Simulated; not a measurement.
# MgH2 (model cell, started as CdI2 type): converging a phonon calculation

How do the frequencies of MgH2 (model cell, started as CdI2 type) move with q mesh, k mesh and cutoff?

Method: DFT LDA, scalar-relativistic, plane waves, PAW.

Report form: the programs' logs are mostly left out.

The structure was built from a prototype and need not be the compound's stable phase.

## (1) The structure

It takes space group P-3m1 (No. 164, trigonal). The conventional cell has a = 2.967 Å, b = 2.967 Å, c = 4.183 Å, α = 90.00°, β = 90.00°, γ = 120.00°. Mg has 6 H at 1.95 Å nearest. Nearest to H lie 3 Mg at 1.95 Å. Farther neighbours are not listed.

## (2) Tight relaxation

Phonons need a cell at rest on their own settings, so the relaxation is repeated with tight tolerances on forces and stress, using the mesh and the filling of the phonon run that follows.

The input, input.yaml:

```yaml
crystal:
  lattice:
    - [2.9672685093, 0.0, 0.0]
    - [-1.4836342547, 2.5697299089, 0.0]
    - [0.0, 0.0, 4.1826684448]
  atoms:
    - { symbol: Mg, position: [0.0, 0.0, 0.0] }
    - { symbol: H, position: [0.3333333333, 0.6666666667, 0.2234780069] }
    - { symbol: H, position: [0.6666666667, 0.3333333333, 0.7765219931] }
kpoints:
  mp_grid: { grid: [9, 9, 8] }
hamiltonian:
  xc: lda
scf:
  occupations: { method: fixed }
output:
  forces: true
  stress: true
  eigenvalues: true
relax:
  adjacent_minimum: "off"
  f_tol: 0.001
  max_steps: 60
  cell: { stress_tol: 0.01 }
```

Command:

```console
$ dft run input.yaml --threads 8 --pin off --max-ram 14336MiB --backend cpu --events-out ev --progress --plain --runs-dir out
```

Elapsed: 1.4 s, on 8 threads of Intel Xeon at 2.70GHz, shared host; peak memory 0.34 GiB.

Little changed from the start: no atom moved by 0.005 Å and no cell edge by 0.1 %.

This step gave:

```
pressure           : 0.001698 GPa
gap on the k-mesh  : 3.522 eV
volume per atom    : 10.64 Å³
direct gap on mesh : 4.511 eV
```

The largest force component left is 0.029 meV/Å and the pressure is 0.002 GPa, within the tolerances set. The cell now holds 10.64 Å³/atom.

## (3) Response at finite wavevector

Stability and thermal properties need the whole zone. Linear response on a 3×3×4 q mesh gives force constants as far as a supercell of that size would, and the tensors from the zone-centre run are typed in so that the long-range dipole term is interpolated apart.

The input, input.yaml:

```yaml
crystal:
  lattice:
    - [2.9672161251, 0.0, 0.0]
    - [-1.4836080626, 2.5696845428, 0.0]
    - [0.0, 0.0, 4.1852422122]
  atoms:
    - { symbol: Mg, position: [0.0, 0.0, 0.0] }
    - { symbol: H, position: [0.3333333333, 0.6666666667, 0.2233549513] }
    - { symbol: H, position: [0.6666666667, 0.3333333333, 0.7766450487] }
kpoints:
  mp_grid: { grid: [9, 9, 8] }
hamiltonian:
  xc: lda
scf:
  occupations: { method: fixed }
output:
  eigenvalues: true
phonons:
  method: dfpt
  qmesh: [3, 3, 4]
  temperatures: { t_max: 1000, t_step: 50 }
  qpath:
    path:
      - [[0.0, 0.0, 0.0], [0.5, 0.0, 0.0], [0.33333333, 0.33333333, 0.0], [0.0, 0.0, 0.0], [0.0, 0.0, 0.5], [0.5, 0.0, 0.5], [0.33333333, 0.33333333, 0.5], [0.0, 0.0, 0.5]]
      - [[0.5, 0.0, 0.5], [0.5, 0.0, 0.0]]
      - [[0.33333333, 0.33333333, 0.5], [0.33333333, 0.33333333, 0.0]]
    npoints: 10
  non_analytic_term:
    high_frequency_dielectric_tensor: [[4.2049, 0.0, 0.0], [0.0, 4.2049, 0.0], [0.0, 0.0, 3.4571]]
    born_effective_charges:
      - { species: Mg, tensor: [[1.9331, 0.0, 0.0], [0.0, 1.9331, 0.0], [0.0, 0.0, 1.2197]] }
      - { species: H, tensor: [[-0.9666, 0.0, 0.0], [0.0, -0.9666, 0.0], [0.0, 0.0, -0.6098]] }
      - { species: H, tensor: [[-0.9666, 0.0, 0.0], [0.0, -0.9666, 0.0], [0.0, 0.0, -0.6098]] }
    source: "zone-centre run at this cell"
```

Wall time 43 s (8 threads); peak memory 0.71 GiB.

This step gave:

| Property | Result |
| --- | --- |
| sum-rule residual before enforcement | 3.21e-5 eV/Å² |
| lowest frequency on the path | 0 cm⁻¹ |
| point group | -3m |
| highest frequency on the path or at a solved wavevector | 1221 cm⁻¹ |
| mean frequency | 742 cm⁻¹ |
| Debye temperature (second moment) | 1562 K |
| logarithmic mean frequency | 567.5 cm⁻¹ |
| highest optical mode at the zone centre (no LO-TO term) | 1102 cm⁻¹ |
| lowest optical zone-centre mode | 830.8 cm⁻¹ |
| lowest mode on the q mesh (acoustic modes at Γ apart) | 31.96 cm⁻¹ |
| zero-point energy per atom | 138 meV |
| heat capacity at 300 K | 10.86 J/(mol atoms K) |
| vibrational entropy at 300 K | 10.69 J/(mol atoms K) |
| edges of the widest gap between branches, on path and mesh | 388.5, 791.1 cm⁻¹ |

Frequencies (cm⁻¹) solved at each irreducible wavevector; negative means imaginary. Frequencies by wavevector, by row:

| q in reciprocal lattice units | star | mode 1 | mode 2 | mode 3 | mode 4 | mode 5 | mode 6 | mode 7 | mode 8 | mode 9 |
| --- | --- | --- | --- | --- | --- | --- | --- | --- | --- | --- |
| 0 0 0 | 1 | 0 | 0 | 0 | 830.8 | 858.3 | 858.3 | 1038 | 1102 | 1102 |
| 0 0 0.25 | 2 | 32 | 32 | 61.4 | 869.6 | 869.6 | 1024 | 1038 | 1097 | 1097 |
| 0 0 -0.5 | 1 | 44.7 | 44.7 | 84.3 | 881.2 | 881.2 | 1023 | 1041 | 1091 | 1091 |
| 0 0.3333 0 | 6 | 88.6 | 203.2 | 340.6 | 803.3 | 850.4 | 971 | 1106 | 1121 | 1207 |
| 0 0.3333 0.25 | 6 | 103.8 | 200.9 | 340.8 | 791.1 | 862.5 | 961.2 | 1112 | 1122 | 1183 |
| 0 0.3333 -0.5 | 6 | 128.8 | 202.5 | 338.9 | 820.1 | 876.4 | 906.1 | 1104 | 1126 | 1176 |
| 0 0.3333 -0.25 | 6 | 116.1 | 204.8 | 338.7 | 828.3 | 863.2 | 917.8 | 1113 | 1113 | 1198 |
| 0.3333 0.3333 0 | 2 | 87 | 338.7 | 338.7 | 861.4 | 861.4 | 971.7 | 1103 | 1103 | 1208 |
| 0.3333 0.3333 0.25 | 4 | 113.4 | 337.7 | 337.7 | 827.7 | 827.7 | 983.6 | 1112 | 1112 | 1198 |
| 0.3333 0.3333 -0.5 | 2 | 134.4 | 336.5 | 336.5 | 794.4 | 794.4 | 997.3 | 1119 | 1119 | 1186 |

Interpolated from a 3×3×4 q mesh, rough between the solved points, with the LO-TO term (at Γ the limit along the path; where Γ stands inside the path, tables give the limit on arrival). Phonon branches along the path, in cm⁻¹:

| point | branch 1 | branch 2 | branch 3 | branch 4 | branch 5 | branch 6 | branch 7 | branch 8 | branch 9 |
| --- | --- | --- | --- | --- | --- | --- | --- | --- | --- |
| Γ | 0 | 0 | 0 | 831 | 858 | 1038 | 1102 | 1102 | 1214 |
| halfway | 74 | 168 | 282 | 799 | 858 | 1001 | 1097 | 1106 | 1215 |
| M | 99 | 231 | 388 | 841 | 843 | 915 | 1122 | 1143 | 1193 |
| halfway | 92 | 273 | 376 | 843 | 882 | 922 | 1109 | 1125 | 1204 |
| K | 87 | 339 | 339 | 861 | 861 | 972 | 1103 | 1103 | 1208 |
| halfway | 77 | 203 | 303 | 797 | 889 | 981 | 1066 | 1121 | 1219 |
| Γ | 0 | 0 | 0 | 831 | 858 | 1038 | 1102 | 1102 | 1214 |
| halfway | 32 | 32 | 61 | 870 | 870 | 1024 | 1038 | 1097 | 1097 |
| A | 45 | 45 | 84 | 881 | 881 | 1023 | 1041 | 1091 | 1091 |
| halfway | 113 | 167 | 282 | 848 | 882 | 922 | 1092 | 1113 | 1166 |
| L | 147 | 232 | 385 | 836 | 854 | 869 | 1122 | 1129 | 1184 |
| halfway | 140 | 273 | 373 | 808 | 823 | 942 | 1121 | 1125 | 1186 |
| H | 134 | 336 | 336 | 794 | 794 | 997 | 1119 | 1119 | 1186 |
| halfway | 115 | 203 | 302 | 834 | 890 | 915 | 1069 | 1154 | 1158 |
| A | 45 | 45 | 84 | 881 | 881 | 1023 | 1041 | 1091 | 1091 |
| jump to L | 147 | 232 | 385 | 836 | 854 | 869 | 1122 | 1129 | 1184 |
| halfway | 124 | 232 | 387 | 830 | 855 | 893 | 1125 | 1132 | 1189 |
| M | 99 | 231 | 388 | 841 | 843 | 915 | 1122 | 1143 | 1193 |
| jump to H | 134 | 336 | 336 | 794 | 794 | 997 | 1119 | 1119 | 1186 |
| halfway | 113 | 338 | 338 | 828 | 828 | 984 | 1112 | 1112 | 1198 |
| K | 87 | 339 | 339 | 861 | 861 | 972 | 1103 | 1103 | 1208 |

Symmetry leaves 10 wavevectors to solve. The lowest mode among them, the acoustic zeros apart, lies at q = (0, 0, 0.25) and is real, 32.0 cm⁻¹.

## (4) Another q mesh, k-mesh 10×10×8, q mesh 2×2×2

The q mesh is changed to 2×2×2, to see how far the force constants must reach; the k mesh is 10×10×8, against 9×9×8 in the base run, so that the q mesh divides it.

Edit input.yaml of step 3 so:

```diff
@@ -10,3 +10,3 @@
 kpoints:
-  mp_grid: { grid: [9, 9, 8] }
+  mp_grid: { grid: [10, 10, 8] }
 hamiltonian:
@@ -19,3 +19,3 @@
   method: dfpt
-  qmesh: [3, 3, 4]
+  qmesh: [2, 2, 2]
   temperatures: { t_max: 1000, t_step: 50 }
```

Wall time 14 s (8 threads); peak memory 0.49 GiB; 75 s of CPU time.

Numbers from this step:

```
gap on the k-mesh                                          : 3.677 eV
sum-rule residual before enforcement                       : 3.34e-5 eV/Å²
lowest frequency on the path                               : -4.137 cm⁻¹
highest frequency on the path or at a solved wavevector    : 1215 cm⁻¹
mean frequency                                             : 743.3 cm⁻¹
lowest mode on the q mesh (acoustic modes at Γ apart)      : 44.68 cm⁻¹
edges of the widest gap between branches, on path and mesh : 395.2, 826.3 cm⁻¹
```

Frequencies (cm⁻¹) solved at each irreducible wavevector; negative means imaginary. Frequencies by wavevector, by row:

| q in reciprocal lattice units | star | mode 1 | mode 2 | mode 3 | mode 4 | mode 5 | mode 6 | mode 7 | mode 8 | mode 9 |
| --- | --- | --- | --- | --- | --- | --- | --- | --- | --- | --- |
| 0 0 0 | 1 | 0 | 0 | 0 | 830.8 | 858.3 | 858.3 | 1038 | 1102 | 1102 |
| 0 0 -0.5 | 1 | 44.7 | 44.7 | 84.4 | 881.2 | 881.2 | 1023 | 1041 | 1091 | 1091 |
| 0 -0.5 0 | 3 | 97.6 | 233.2 | 395.2 | 844.6 | 847.1 | 917.7 | 1118 | 1131 | 1202 |
| 0 -0.5 -0.5 | 3 | 143.2 | 230.9 | 392.9 | 850.9 | 854.2 | 875.3 | 1112 | 1137 | 1187 |

Interpolated from a 2×2×2 q mesh, rough between the solved points, with the LO-TO term (at Γ the limit along the path; where Γ stands inside the path, tables give the limit on arrival). The phonon branches at the labelled points (cm⁻¹):

| point | branch 1 | branch 2 | branch 3 | branch 4 | branch 5 | branch 6 | branch 7 | branch 8 | branch 9 |
| --- | --- | --- | --- | --- | --- | --- | --- | --- | --- |
| Γ | 0 | 0 | 0 | 831 | 858 | 1038 | 1102 | 1102 | 1214 |
| halfway | 88 | 163 | 273 | 828 | 852 | 985 | 1109 | 1117 | 1214 |
| M | 98 | 233 | 395 | 845 | 847 | 918 | 1118 | 1131 | 1202 |
| halfway | 67 | 277 | 383 | 851 | 872 | 909 | 1107 | 1121 | 1203 |
| K | -4 | 345 | 345 | 869 | 869 | 914 | 1103 | 1103 | 1204 |
| halfway | 85 | 200 | 296 | 828 | 865 | 967 | 1089 | 1136 | 1212 |
| Γ | 0 | 0 | 0 | 831 | 858 | 1038 | 1102 | 1102 | 1214 |
| halfway | 32 | 32 | 60 | 870 | 870 | 1023 | 1040 | 1097 | 1097 |
| A | 45 | 45 | 84 | 881 | 881 | 1023 | 1041 | 1091 | 1091 |
| halfway | 131 | 168 | 276 | 862 | 877 | 894 | 1102 | 1111 | 1196 |
| L | 143 | 231 | 393 | 851 | 854 | 875 | 1112 | 1137 | 1187 |
| halfway | 132 | 274 | 379 | 841 | 847 | 907 | 1121 | 1124 | 1176 |
| H | 119 | 340 | 340 | 839 | 839 | 933 | 1119 | 1119 | 1166 |
| halfway | 134 | 203 | 298 | 857 | 872 | 894 | 1081 | 1150 | 1186 |
| A | 45 | 45 | 84 | 881 | 881 | 1023 | 1041 | 1091 | 1091 |
| jump to L | 143 | 231 | 393 | 851 | 854 | 875 | 1112 | 1137 | 1187 |
| halfway | 122 | 232 | 394 | 844 | 860 | 891 | 1122 | 1126 | 1196 |
| M | 98 | 233 | 395 | 845 | 847 | 918 | 1118 | 1131 | 1202 |
| jump to H | 119 | 340 | 340 | 839 | 839 | 933 | 1119 | 1119 | 1166 |
| halfway | 84 | 343 | 343 | 854 | 854 | 923 | 1112 | 1112 | 1186 |
| K | -4 | 345 | 345 | 869 | 869 | 914 | 1103 | 1103 | 1204 |

The mean frequency is 743.3 cm⁻¹, +1.3 cm⁻¹ against the base run, whose k mesh differs too.

The highest branch reaches 1215 cm⁻¹ on this path, between Γ and M. The lowest value on the path is -4.1 cm⁻¹ at K (imaginary, drawn negative).

## (5) Another q mesh, k-mesh 10×10×9, q mesh 2×2×3

The q mesh is changed to 2×2×3, to see how far the force constants must reach; the k mesh is 10×10×9, against 9×9×8 in the base run, so that the q mesh divides it.

Edit input.yaml of step 4 so:

```diff
@@ -10,3 +10,3 @@
 kpoints:
-  mp_grid: { grid: [10, 10, 8] }
+  mp_grid: { grid: [10, 10, 9] }
 hamiltonian:
@@ -19,3 +19,3 @@
   method: dfpt
-  qmesh: [2, 2, 2]
+  qmesh: [2, 2, 3]
   temperatures: { t_max: 1000, t_step: 50 }
```

Wall time 20 s (8 threads); peak memory 0.62 GiB.

This step gave:

- gap on the k-mesh: 3.681 eV
- sum-rule residual before enforcement: 3.59e-5 eV/Å²
- lowest frequency on the path: -4.080 cm⁻¹
- mean frequency: 743.2 cm⁻¹
- lowest mode on the q mesh (acoustic modes at Γ apart): 38.92 cm⁻¹

The mean frequency is 743.2 cm⁻¹, +1.2 cm⁻¹ against the base run, whose k mesh differs too.

## (6) Another k mesh, k-mesh 4×4×2, q mesh 2×2×2

The k mesh is changed to 4×4×2 on a small fixed q mesh, to find the coarsest that serves.

input.yaml, the sections that differ from step 5:

```yaml
kpoints:
  mp_grid: { grid: [4, 4, 2] }
phonons:
  method: dfpt
  dielectric: true
  rigid_motions: translations
  qmesh: [2, 2, 2]
  temperatures: { t_max: 1000, t_step: 50 }
  qpath:
    path:
      - [[0.0, 0.0, 0.0], [0.5, 0.0, 0.0], [0.33333333, 0.33333333, 0.0], [0.0, 0.0, 0.0], [0.0, 0.0, 0.5], [0.5, 0.0, 0.5], [0.33333333, 0.33333333, 0.5], [0.0, 0.0, 0.5]]
      - [[0.5, 0.0, 0.5], [0.5, 0.0, 0.0]]
      - [[0.33333333, 0.33333333, 0.5], [0.33333333, 0.33333333, 0.0]]
    npoints: 10
# crystal, hamiltonian, scf, output: as in step 5
```

Wall time 6.9 s (8 threads); peak memory 0.47 GiB; 29 s of CPU time.

The run finished; it serves as a test, and its numbers are not taken as the result.

## (7) Another k mesh, k-mesh 4×4×4, q mesh 2×2×2

The k mesh is changed to 4×4×4 on a small fixed q mesh, to find the coarsest that serves.

Edit input.yaml of step 6 so:

```diff
@@ -10,3 +10,3 @@
 kpoints:
-  mp_grid: { grid: [4, 4, 2] }
+  mp_grid: { grid: [4, 4, 4] }
 hamiltonian:
```

It took 7.8 s on 8 threads; peak memory 0.46 GiB; 33 s of CPU time.

The run finished; it serves as a test, and its numbers are not taken as the result.

## (8) Another k mesh, k-mesh 6×6×6, q mesh 2×2×2

The k mesh is changed to 6×6×6 on a small fixed q mesh, to find the coarsest that serves.

Edit input.yaml of step 7 so:

```diff
@@ -10,3 +10,3 @@
 kpoints:
-  mp_grid: { grid: [4, 4, 4] }
+  mp_grid: { grid: [6, 6, 6] }
 hamiltonian:
```

Elapsed: 11 s, on 8 threads; peak memory 0.48 GiB; 52 s of CPU time.

A gap read on the k-mesh alone can miss the band edges.

Frequencies (cm⁻¹) solved at each irreducible wavevector; negative means imaginary. Frequencies by wavevector, by row:

| q in reciprocal lattice units | star | mode 1 | mode 2 | mode 3 | mode 4 | mode 5 | mode 6 | mode 7 | mode 8 | mode 9 |
| --- | --- | --- | --- | --- | --- | --- | --- | --- | --- | --- |
| 0 0 0 | 1 | 0 | 0 | 0 | 831 | 858.2 | 858.2 | 1037 | 1102 | 1102 |
| 0 0 -0.5 | 1 | 44.6 | 44.6 | 84.5 | 881.2 | 881.2 | 1023 | 1041 | 1091 | 1091 |
| 0 -0.5 0 | 3 | 97.7 | 233.2 | 395.2 | 844.9 | 847.4 | 917.8 | 1118 | 1131 | 1202 |
| 0 -0.5 -0.5 | 3 | 143.3 | 230.9 | 393 | 850.4 | 854 | 875.3 | 1112 | 1137 | 1187 |

The highest optical mode at the zone centre (no LO-TO term) is 1102.0 cm⁻¹, -0.3 cm⁻¹ against the base run.

The log warns of the k mesh: “the force constants stand on the 6×6×6 k-mesh, whose period is 13.995 times the interband length at k = (0.1667, 0.3333, -0.5000), direct gap 5.065 eV, under 14: take them and everything formed from them as unconverged”.

## (9) Another k mesh, k-mesh 8×8×8, q mesh 2×2×2

The k mesh is changed to 8×8×8 on a small fixed q mesh, to find the coarsest that serves.

Edit input.yaml of step 8 so:

```diff
@@ -10,3 +10,3 @@
 kpoints:
-  mp_grid: { grid: [6, 6, 6] }
+  mp_grid: { grid: [8, 8, 8] }
 hamiltonian:
```

Run time: 16 s. Hardware: 8 threads; peak memory 0.55 GiB.

Frequencies (cm⁻¹) solved at each irreducible wavevector; negative means imaginary. Frequencies by wavevector, by row:

| q in reciprocal lattice units | star | mode 1 | mode 2 | mode 3 | mode 4 | mode 5 | mode 6 | mode 7 | mode 8 | mode 9 |
| --- | --- | --- | --- | --- | --- | --- | --- | --- | --- | --- |
| 0 0 0 | 1 | 0 | 0 | 0 | 830.8 | 858.3 | 858.3 | 1038 | 1102 | 1102 |
| 0 0 -0.5 | 1 | 44.7 | 44.7 | 84.4 | 881.2 | 881.2 | 1023 | 1041 | 1091 | 1091 |
| 0 -0.5 0 | 3 | 97.6 | 233.2 | 395.2 | 844.6 | 847.2 | 917.7 | 1118 | 1131 | 1202 |
| 0 -0.5 -0.5 | 3 | 143.2 | 230.9 | 392.9 | 850.9 | 854.2 | 875.3 | 1112 | 1137 | 1187 |

The highest optical mode at the zone centre (no LO-TO term) is 1102.3 cm⁻¹, +0.1 cm⁻¹ against the base run.

## (10) Another k mesh, k-mesh 14×14×12, q mesh 2×2×2

The k mesh is changed to 14×14×12 on a small fixed q mesh, to find the coarsest that serves.

Edit input.yaml of step 9 so:

```diff
@@ -10,3 +10,3 @@
 kpoints:
-  mp_grid: { grid: [8, 8, 8] }
+  mp_grid: { grid: [14, 14, 12] }
 hamiltonian:
```

Run time: 43 s. Hardware: 8 threads; peak memory 0.87 GiB.

Frequencies (cm⁻¹) solved at each irreducible wavevector; negative means imaginary. Frequencies by wavevector, by row:

| q in reciprocal lattice units | star | mode 1 | mode 2 | mode 3 | mode 4 | mode 5 | mode 6 | mode 7 | mode 8 | mode 9 |
| --- | --- | --- | --- | --- | --- | --- | --- | --- | --- | --- |
| 0 0 0 | 1 | 0 | 0 | 0 | 830.8 | 858.3 | 858.3 | 1038 | 1102 | 1102 |
| 0 0 -0.5 | 1 | 44.7 | 44.7 | 84.4 | 881.2 | 881.2 | 1023 | 1041 | 1091 | 1091 |
| 0 -0.5 0 | 3 | 97.6 | 233.2 | 395.2 | 844.6 | 847.1 | 917.7 | 1118 | 1131 | 1202 |
| 0 -0.5 -0.5 | 3 | 143.2 | 230.9 | 392.9 | 850.9 | 854.2 | 875.3 | 1112 | 1137 | 1187 |

The highest optical mode at the zone centre (no LO-TO term) is 1102.3 cm⁻¹, +0.0 cm⁻¹ against the base run.

## (11) Comparing the runs

Times are for 8 threads of Intel Xeon at 2.70GHz, shared host. Results by setting:

| no. | k-mesh | lowest mode on the q mesh (acoustic modes at Γ apart) (cm⁻¹) | highest frequency on the path or at a solved wavevector (cm⁻¹) | time | memory (GiB) |
| --- | --- | --- | --- | --- | --- |
| 1 | 6×6×6 | 44.64 | 1215 | 11 s | 0.48 |
| 2 | 8×8×8 | 44.68 | 1215 | 16 s | 0.55 |
| 3 | 14×14×12 | 44.68 | 1215 | 43 s | 0.87 |

The phonon density of states has structure finer than the step of the table below, so its rows give means over 50 cm⁻¹, whole bins alone (the curve runs from 5 to 1235 cm⁻¹). Peaks (cm⁻¹: height): 6×6×6 125.0: 0.0181, 235.0: 0.0121, 365.0: 0.0153, 845.0: 0.0455, 1105.0: 0.0343, 1205.0: 0.0225; 8×8×8 125.0: 0.0181, 235.0: 0.0120, 365.0: 0.0153, 845.0: 0.0465, 1105.0: 0.0344, 1205.0: 0.0224; 14×14×12 125.0: 0.0181, 235.0: 0.0120, 365.0: 0.0153, 845.0: 0.0465, 1105.0: 0.0343, 1205.0: 0.0224.

The runs together. The phonon density of states by wavenumber; means over each step; values in 1/cm⁻¹/cell:

| wavenumber (cm⁻¹) | 6×6×6 | 8×8×8 | 14×14×12 |
| --- | --- | --- | --- |
| 50 | 0.00308 | 0.00311 | 0.00311 |
| 100 | 0.0149 | 0.0149 | 0.0149 |
| 150 | 0.00832 | 0.00830 | 0.00829 |
| 200 | 0.00626 | 0.00628 | 0.00628 |
| 250 | 0.00874 | 0.00873 | 0.00872 |
| 300 | 0.00589 | 0.00589 | 0.00589 |
| 350 | 0.00887 | 0.00887 | 0.00888 |
| 400 | 0.00383 | 0.00383 | 0.00383 |
| 450 | 0 | 0 | 0 |
| 500 | 0 | 0 | 0 |
| 550 | 0 | 0 | 0 |
| 600 | 0 | 0 | 0 |
| 650 | 0 | 0 | 0 |
| 700 | 0 | 0 | 0 |
| 750 | 0 | 0 | 0 |
| 800 | 6.9e-4 | 7.3e-4 | 7.4e-4 |
| 850 | 0.0344 | 0.0344 | 0.0344 |
| 900 | 0.0176 | 0.0175 | 0.0175 |
| 950 | 0.00476 | 0.00475 | 0.00475 |
| 1000 | 0.00228 | 0.00228 | 0.00228 |
| 1050 | 0.00149 | 0.00149 | 0.00149 |
| 1100 | 0.0260 | 0.0260 | 0.0260 |
| 1150 | 0.0161 | 0.0161 | 0.0161 |
| 1200 | 0.0163 | 0.0163 | 0.0163 |

The runs together, line C_V. The C_V, 6×6×6 = 8×8×8 = 14×14×12 by temperature:

| temperature (K) | C_V, 6×6×6 = 8×8×8 = 14×14×12 (J/mol-atom/K) |
| --- | --- |
| 0 | 0 |
| 50 | 1.91 |
| 100 | 4.35 |
| 150 | 6.01 |
| 200 | 7.48 |
| 250 | 9.11 |
| 300 | 10.8 |
| 350 | 12.5 |
| 400 | 14.1 |
| 450 | 15.5 |
| 500 | 16.7 |
| 550 | 17.7 |
| 600 | 18.5 |
| 650 | 19.3 |
| 700 | 19.9 |
| 750 | 20.4 |
| 800 | 20.9 |
| 850 | 21.3 |
| 900 | 21.6 |
| 950 | 21.9 |
| 1000 | 22.2 |

[end of part 1 of 2]

[Logs are printed without paths, hosts, clocks, repeated set-up lines and the standing remarks that a program may print on its own settings, such as how far it seeks lower states.]

[Hosts, paths, dates, database ids (printed as entryN), source tags and the programs' standing remarks are cut or masked in the printed files.]
